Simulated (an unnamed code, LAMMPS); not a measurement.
# Which site? a vacancy of K in glassy 35SiO2-35B2O3-15MgO-15K2O (mol %) (92 atoms), part 2 of 4

Aim: make a vacancy of K at several sites of glassy 35SiO2-35B2O3-15MgO-15K2O (mol %) (92 atoms), relax each, and compare their energies.

unnamed code; Kohn-Sham DFT, PBE, PAW (set soft_2), plane waves.

The cell: 9 Si, 18 B, 4 Mg, 8 K and 53 O. The quench rate of 20 K/ps far exceeds what a furnace or splat quench reaches. The network of bonds at the start is that of the classical potential that made the cell. Sampling is at Γ alone, for a cell whose shortest periodic width is 11 Å.

So far. Step 2 (Single point at the start): The r.m.s. force at the start is 0.98 eV/Å.

### 3. Relaxation

With the cell held, the atoms are moved downhill towards a nearby minimum.

Input file input.yaml:

```yaml
crystal:
  lattice:
    - [10.55479, 0.0, 0.0]
    - [0.0, 10.55479, 0.0]
    - [0.0, 0.0, 10.55479]
  atoms:
    [... the 92 atom lines of step 2 ...]
kpoints:
  mp_grid: { grid: [1, 1, 1] }
hamiltonian:
  xc: pbe
scf:
  occupations: { method: gaussian, width: 0.025 }
output:
  forces: true
relax:
  f_tol: 0.05
  max_steps: 120
```

On the command line:

```console
> dft run input.yaml --threads 4 --pin off --max-ram 8192MiB --backend cpu --events-out ev --progress --plain --runs-dir out
```

Numbers of over 12 decimals in the logs are rounded to 6 here.

Log:

```text
[...]
Crystal: 92 atoms, lattice volume = 1175.842 Å³
Basis set: ecut = 420 eV, 22983 PW (Γ), exchange–correlation on 144×144×144 points (8 copies of the dense FFT grid, shifted against one another)
Bands: 352, of which v1, the nominal top of the filled ones, is band 260 counted from 1 (259 counted from 0)
Symmetry: 1 space group operations
[...]
k-points: 1
[...]
SCF iter   1: F=—  HF=-58682.668324 eV  |F-HF|=—  |Δ(HF+E_count)|=         —  Δρ=3.39e-3  dr2=2.54e-1  ethr=1.77e-3  ⟨swp⟩=7.0  Hψ=1691  notcnv=0  defer=70
[...]
SCF iter   5: F=—  HF=-58682.618392 eV  |F-HF|=—  |Δ(HF+E_count)|=   8.85e-5  Δρ=2.23e-4  dr2=5.73e-4  ethr=4.23e-7  ⟨swp⟩=2.0  Hψ=512  notcnv=0  defer=87
SCF iter   6: F=-58682.618459 eV  HF=-58682.618448 eV  |F-HF|=1.09e-5  |Δ(HF+E_count)|=   5.67e-5  Δρ=6.72e-5  dr2=5.79e-5  ethr=1.20e-8  ⟨swp⟩=3.0  Hψ=1312  notcnv=0
SCF 1 converged in 6 iterations: F = -58682.618459 eV  dr2 = 5.79e-5
[...]
relax step   1: F+E_penalty+E_count = -58682.61845934 eV  Δ(F+E_penalty+E_count) = +0.000e0 eV  max|allowed force component| = 4.650e0 eV/Å  Δτ_max = 0.0000 Å  (6 SCF iters, dr2 threshold 6.25e-5 eV, accepted)
[...]
relax step   2: F+E_penalty+E_count = -58686.32660802 eV  Δ(F+E_penalty+E_count) = -3.708e0 eV  max|allowed force component| = 2.726e0 eV/Å  Δτ_max = 0.1946 Å  (7 SCF iters, dr2 threshold 1.00e-4 eV, accepted)
[...]
relax step   3: F+E_penalty+E_count = -58688.49070351 eV  Δ(F+E_penalty+E_count) = -2.164e0 eV  max|allowed force component| = 7.790e-1 eV/Å  Δτ_max = 0.1949 Å  (7 SCF iters, dr2 threshold 1.00e-4 eV, accepted)
relax step   4: F+E_penalty+E_count = -58689.32863748 eV  Δ(F+E_penalty+E_count) = -8.379e-1 eV  max|allowed force component| = 1.164e0 eV/Å  Δτ_max = 0.1948 Å  (7 SCF iters, dr2 threshold 4.96e-5 eV, accepted)
relax step   5: F+E_penalty+E_count = -58689.77652732 eV  Δ(F+E_penalty+E_count) = -4.479e-1 eV  max|allowed force component| = 5.126e-1 eV/Å  Δτ_max = 0.1933 Å  (6 SCF iters, dr2 threshold 1.00e-4 eV, accepted)
relax step   6: F+E_penalty+E_count = -58690.10557207 eV  Δ(F+E_penalty+E_count) = -3.290e-1 eV  max|allowed force component| = 2.817e-1 eV/Å  Δτ_max = 0.1953 Å  (7 SCF iters, dr2 threshold 5.09e-5 eV, accepted)
relax step   7: F+E_penalty+E_count = -58690.38902328 eV  Δ(F+E_penalty+E_count) = -2.835e-1 eV  max|allowed force component| = 4.640e-1 eV/Å  Δτ_max = 0.2000 Å  (7 SCF iters, dr2 threshold 1.54e-5 eV, accepted)
relax step   8: F+E_penalty+E_count = -58690.58641324 eV  Δ(F+E_penalty+E_count) = -1.974e-1 eV  max|allowed force component| = 2.577e-1 eV/Å  Δτ_max = 0.1951 Å  (6 SCF iters, dr2 threshold 6.50e-5 eV, accepted)
relax step   9: F+E_penalty+E_count = -58690.72651969 eV  Δ(F+E_penalty+E_count) = -1.401e-1 eV  max|allowed force component| = 2.360e-1 eV/Å  Δτ_max = 0.1941 Å  (7 SCF iters, dr2 threshold 2.05e-5 eV, accepted)
relax step  10: F+E_penalty+E_count = -58690.78942070 eV  Δ(F+E_penalty+E_count) = -6.290e-2 eV  max|allowed force component| = 4.107e-1 eV/Å  Δτ_max = 0.1749 Å  (7 SCF iters, dr2 threshold 1.72e-5 eV, accepted)
relax step  11: F+E_penalty+E_count = -58690.86255918 eV  Δ(F+E_penalty+E_count) = -7.314e-2 eV  max|allowed force component| = 3.040e-1 eV/Å  Δτ_max = 0.1491 Å  (6 SCF iters, dr2 threshold 1.00e-4 eV, accepted)
relax step  12: F+E_penalty+E_count = -58690.92169016 eV  Δ(F+E_penalty+E_count) = -5.913e-2 eV  max|allowed force component| = 2.929e-1 eV/Å  Δτ_max = 0.1690 Å  (7 SCF iters, dr2 threshold 5.07e-5 eV, accepted)
relax step  13: F+E_penalty+E_count = -58690.95716307 eV  Δ(F+E_penalty+E_count) = -3.547e-2 eV  max|allowed force component| = 2.026e-1 eV/Å  Δτ_max = 0.1327 Å  (6 SCF iters, dr2 threshold 4.70e-5 eV, accepted)
relax step  14: F+E_penalty+E_count = -58690.99100990 eV  Δ(F+E_penalty+E_count) = -3.385e-2 eV  max|allowed force component| = 1.597e-1 eV/Å  Δτ_max = 0.0906 Å  (6 SCF iters, dr2 threshold 1.96e-5 eV, accepted)
relax step  15: F+E_penalty+E_count = -58691.02581060 eV  Δ(F+E_penalty+E_count) = -3.480e-2 eV  max|allowed force component| = 1.642e-1 eV/Å  Δτ_max = 0.1407 Å  (7 SCF iters, dr2 threshold 1.22e-5 eV, accepted)
relax step  16: F+E_penalty+E_count = -58691.04595002 eV  Δ(F+E_penalty+E_count) = -2.014e-2 eV  max|allowed force component| = 1.260e-1 eV/Å  Δτ_max = 0.0751 Å  (6 SCF iters, dr2 threshold 1.67e-5 eV, accepted)
relax step  17: F+E_penalty+E_count = -58691.06760935 eV  Δ(F+E_penalty+E_count) = -2.166e-2 eV  max|allowed force component| = 1.027e-1 eV/Å  Δτ_max = 0.0770 Å  (7 SCF iters, dr2 threshold 9.34e-6 eV, accepted)
relax step  18: F+E_penalty+E_count = -58691.08027228 eV  Δ(F+E_penalty+E_count) = -1.266e-2 eV  max|allowed force component| = 9.269e-2 eV/Å  Δτ_max = 0.0612 Å  (7 SCF iters, dr2 threshold 6.21e-6 eV, accepted)
relax step  19: F+E_penalty+E_count = -58691.09315983 eV  Δ(F+E_penalty+E_count) = -1.289e-2 eV  max|allowed force component| = 1.015e-1 eV/Å  Δτ_max = 0.0666 Å  (7 SCF iters, dr2 threshold 5.71e-6 eV, accepted)
relax step  20: F+E_penalty+E_count = -58691.10512273 eV  Δ(F+E_penalty+E_count) = -1.196e-2 eV  max|allowed force component| = 1.308e-1 eV/Å  Δτ_max = 0.0646 Å  (7 SCF iters, dr2 threshold 8.38e-6 eV, accepted)
relax step  21: F+E_penalty+E_count = -58691.12184577 eV  Δ(F+E_penalty+E_count) = -1.672e-2 eV  max|allowed force component| = 1.333e-1 eV/Å  Δτ_max = 0.0993 Å  (7 SCF iters, dr2 threshold 1.71e-5 eV, accepted)
relax step  22: F+E_penalty+E_count = -58691.13253310 eV  Δ(F+E_penalty+E_count) = -1.069e-2 eV  max|allowed force component| = 1.438e-1 eV/Å  Δτ_max = 0.0611 Å  (6 SCF iters, dr2 threshold 1.78e-5 eV, accepted)
relax step  23: F+E_penalty+E_count = -58691.14153143 eV  Δ(F+E_penalty+E_count) = -8.998e-3 eV  max|allowed force component| = 9.652e-2 eV/Å  Δτ_max = 0.0711 Å  (5 SCF iters, dr2 threshold 2.07e-5 eV, accepted)
relax step  24: F+E_penalty+E_count = -58691.14691484 eV  Δ(F+E_penalty+E_count) = -5.383e-3 eV  max|allowed force component| = 1.817e-1 eV/Å  Δτ_max = 0.2000 Å  (8 SCF iters, dr2 threshold 4.19e-6 eV, accepted)
[...]
relax step  26: F+E_penalty+E_count = -58691.17588231 eV  Δ(F+E_penalty+E_count) = -7.898e-3 eV  max|allowed force component| = 1.194e-1 eV/Å  Δτ_max = 0.2000 Å  (10 SCF iters, accepted)
[...]
relax step  28: F+E_penalty+E_count = -58691.17214386 eV  Δ(F+E_penalty+E_count) = +1.565e-2 eV  max|allowed force component| = 2.156e-1 eV/Å  Δτ_max = 0.1144 Å  (9 SCF iters, rejected (line search))
relax step  29: F+E_penalty+E_count = -58691.19695798 eV  Δ(F+E_penalty+E_count) = -9.161e-3 eV  max|allowed force component| = 1.158e-1 eV/Å  Δτ_max = 0.0555 Å  (9 SCF iters, accepted)
[...]
relax step  33: F+E_penalty+E_count = -58691.26412708 eV  Δ(F+E_penalty+E_count) = -2.080e-2 eV  max|allowed force component| = 3.738e-1 eV/Å  Δτ_max = 0.1938 Å  (6 SCF iters, dr2 threshold 5.96e-5 eV, accepted)
relax step  34: F+E_penalty+E_count = -58691.33574822 eV  Δ(F+E_penalty+E_count) = -7.162e-2 eV  max|allowed force component| = 3.267e-1 eV/Å  Δτ_max = 0.2000 Å  (6 SCF iters, dr2 threshold 1.00e-4 eV, accepted)
relax step  35: F+E_penalty+E_count = -58691.38741652 eV  Δ(F+E_penalty+E_count) = -5.167e-2 eV  max|allowed force component| = 2.624e-1 eV/Å  Δτ_max = 0.1251 Å  (6 SCF iters, dr2 threshold 8.15e-5 eV, accepted)
relax step  36: F+E_penalty+E_count = -58691.42918736 eV  Δ(F+E_penalty+E_count) = -4.177e-2 eV  max|allowed force component| = 2.453e-1 eV/Å  Δτ_max = 0.0831 Å  (5 SCF iters, dr2 threshold 4.44e-5 eV, accepted)
relax step  37: F+E_penalty+E_count = -58691.46368198 eV  Δ(F+E_penalty+E_count) = -3.449e-2 eV  max|allowed force component| = 3.795e-1 eV/Å  Δτ_max = 0.1088 Å  (6 SCF iters, dr2 threshold 3.88e-5 eV, accepted)
relax step  38: F+E_penalty+E_count = -58691.49459364 eV  Δ(F+E_penalty+E_count) = -3.091e-2 eV  max|allowed force component| = 1.711e-1 eV/Å  Δτ_max = 0.0333 Å  (5 SCF iters, dr2 threshold 1.00e-4 eV, accepted)
relax step  39: F+E_penalty+E_count = -58691.49875335 eV  Δ(F+E_penalty+E_count) = -4.160e-3 eV  max|allowed force component| = 2.861e-1 eV/Å  Δτ_max = 0.2000 Å  (7 SCF iters, dr2 threshold 5.95e-6 eV, accepted)
relax step  40: F+E_penalty+E_count = -58691.53798685 eV  Δ(F+E_penalty+E_count) = -3.923e-2 eV  max|allowed force component| = 8.650e-2 eV/Å  Δτ_max = 0.1062 Å  (7 SCF iters, dr2 threshold 1.66e-5 eV, accepted)
relax step  41: F+E_penalty+E_count = -58691.52352361 eV  Δ(F+E_penalty+E_count) = +1.446e-2 eV  max|allowed force component| = 3.513e-1 eV/Å  Δτ_max = 0.2000 Å  (10 SCF iters, rejected (line search))
relax step  42: F+E_penalty+E_count = -58691.56081918 eV  Δ(F+E_penalty+E_count) = -2.283e-2 eV  max|allowed force component| = 8.414e-2 eV/Å  Δτ_max = 0.0967 Å  (9 SCF iters, accepted)
relax step  43: F+E_penalty+E_count = -58691.56101770 eV  Δ(F+E_penalty+E_count) = -1.985e-4 eV  max|allowed force component| = 1.750e-1 eV/Å  Δτ_max = 0.0828 Å  (9 SCF iters, accepted)
relax step  44: F+E_penalty+E_count = -58691.54037433 eV  Δ(F+E_penalty+E_count) = +2.064e-2 eV  max|allowed force component| = 1.669e-1 eV/Å  Δτ_max = 0.1500 Å  (7 SCF iters, dr2 threshold 2.90e-5 eV, rejected (line search))
relax step  45: F+E_penalty+E_count = -58691.56908618 eV  Δ(F+E_penalty+E_count) = -8.068e-3 eV  max|allowed force component| = 5.169e-2 eV/Å  Δτ_max = 0.0379 Å  (9 SCF iters, accepted)
[...]
relax step  46: F+E_penalty+E_count = -58691.56976694 eV  Δ(F+E_penalty+E_count) = -6.808e-4 eV  max|allowed force component| = 4.413e-2 eV/Å  Δτ_max = 0.0099 Å  (7 SCF iters, accepted)
SCF converged after 7 iterations
Free energy (F): -58691.569767 eV
[...]
Internal energy: -58691.569767 eV  (E = F + TS)
E sigma→0 (E₀):  -58691.569767 eV
Fermi energy:    5.673238 eV
[...]
Σ components = -58691.569767   (vs F -58691.569767, Δ=0.00e0)
--- Forces (eV/Å), atoms counted from 1 ---
  atom   1  Si    -0.02357686     0.00514443     0.01239507
  atom   2  Si     0.00407579    -0.00274474    -0.01793447
  atom   3  Si    -0.01232499    -0.00530496    -0.02398140
  atom   4  Si     0.00534839    -0.00901516     0.00627670
[...]
atom  92  O      0.00511217    -0.00046155     0.00183618
  max |Σ_I F_I| component: 3.29e-5 eV/Å
--- Relaxed structure (46 steps of the walk, 43 accepted, 0 SCFs on fresh bases) ---
  F+E_penalty+E_count = -58691.56976694 eV   max|allowed force component| = 4.413e-2 eV/Å
  atoms:
    - { symbol: Si, position: [0.037780, 0.127481, 0.191955] }
    - { symbol: Si, position: [0.135661, 0.223375, 0.936581] }
    - { symbol: Si, position: [0.418636, 0.691984, 0.583041] }
    - { symbol: Si, position: [0.930852, 0.501055, 0.108499] }
[...]
- { symbol: O, position: [0.207976, 0.630918, 0.981739] }
```

Run time: 5.8 min. Hardware: 4 threads of Arm Neoverse V2, shared host; peak memory 1.4 GiB.

The relaxation converged after 46 steps, 8.95 eV below its start, with a largest force component of 0.044 eV/Å.

(Part 2 of 4 ends here.)

[Logs are printed without paths, hosts, clocks, repeated set-up lines and the standing remarks that a program may print on its own settings, such as how far it seeks lower states.]

[Hosts, paths, dates, database ids (printed as entryN), source tags and the programs' standing remarks are cut or masked in the printed files.]
